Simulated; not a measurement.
Records of electronic-structure calculations.

```
Fe(100) / 6.5 Å vacuum / Fe(100) under bias
1.0
     2.86650    0.00000    0.00000
     0.00000    2.86650    0.00000
     0.00000    0.00000   66.36400
Fe
34
Direct
  0.00000 0.00000 0.10548
  0.50000 0.50000 0.12708
  0.00000 0.00000 0.14867
  0.50000 0.50000 0.17027
  0.00000 0.00000 0.19187
  0.50000 0.50000 0.21346
  0.00000 0.00000 0.23506
  0.50000 0.50000 0.25666
  0.00000 0.00000 0.27825
  0.50000 0.50000 0.29985
  0.00000 0.00000 0.32145
  0.50000 0.50000 0.34304
  0.00000 0.00000 0.36464
  0.50000 0.50000 0.38624
  0.00000 0.00000 0.40783
  0.50000 0.50000 0.42943
  0.00000 0.00000 0.45103
  0.00000 0.00000 0.54897
  0.50000 0.50000 0.57057
  0.00000 0.00000 0.59217
  0.50000 0.50000 0.61376
  0.00000 0.00000 0.63536
  0.50000 0.50000 0.65696
  0.00000 0.00000 0.67855
  0.50000 0.50000 0.70015
  0.00000 0.00000 0.72175
  0.50000 0.50000 0.74334
  0.00000 0.00000 0.76494
  0.50000 0.50000 0.78654
  0.00000 0.00000 0.80813
  0.50000 0.50000 0.82973
  0.00000 0.00000 0.85133
  0.50000 0.50000 0.87292
  0.00000 0.00000 0.89452
# method: plane-wave DFT, PBE, PAW files, collinear spin; density and current solved under bias between two reservoirs (Landauer), atoms on ideal sites; PAW set soft_1 (and 1 further level or step)
# program: unnamed code
# settings of one run: cutoff 420 eV, 7×7×1 k-mesh, Fermi-Dirac occupations, smearing width 0.1 eV, left face Fe(100), right face Fe(100), gap 6.5 A, plane to plane, alignment antiparallel, PAW set soft 1, starting moments on Fe, summing to 0 μB
# cost: 2 runs, 48 min in all on 4 threads of AMD EPYC 9R45, shared host (the runs of this entry)
# notes: The run is spin-polarised, with a total moment of 0.00 μB a cell (absolute 84.55). The program’s warnings: xc potential rough in thin density. One magnetic start was tried for each arrangement, and the two spins conduct in parallel without mixing.
# conductance at 0 V, parallel moments: 2.6e13 S/m²
# current density at 0.2 V, parallel moments: 1.57e12 A/m²
# current density at 0.5 V, parallel moments: 3.96e12 A/m²
# current density at 1 V, parallel moments: 6.78e12 A/m²
# voltage drop at 1 V, parallel moments: 0.995 V
# tunnel magnetoresistance (at zero bias): 102 %
# tunnel magnetoresistance (of the current at 0.2 V): -3.51 %
# tunnel magnetoresistance (of the current at 0.5 V): -11.6 %
# tunnel magnetoresistance (of the current at 1 V): -25.2 %
```

[Logs are printed without paths, hosts, clocks, repeated set-up lines and the standing remarks that a program may print on its own settings, such as how far it seeks lower states.]

[Hosts, paths, dates, database ids (printed as entryN), source tags and the programs' standing remarks are cut or masked in the printed files.]
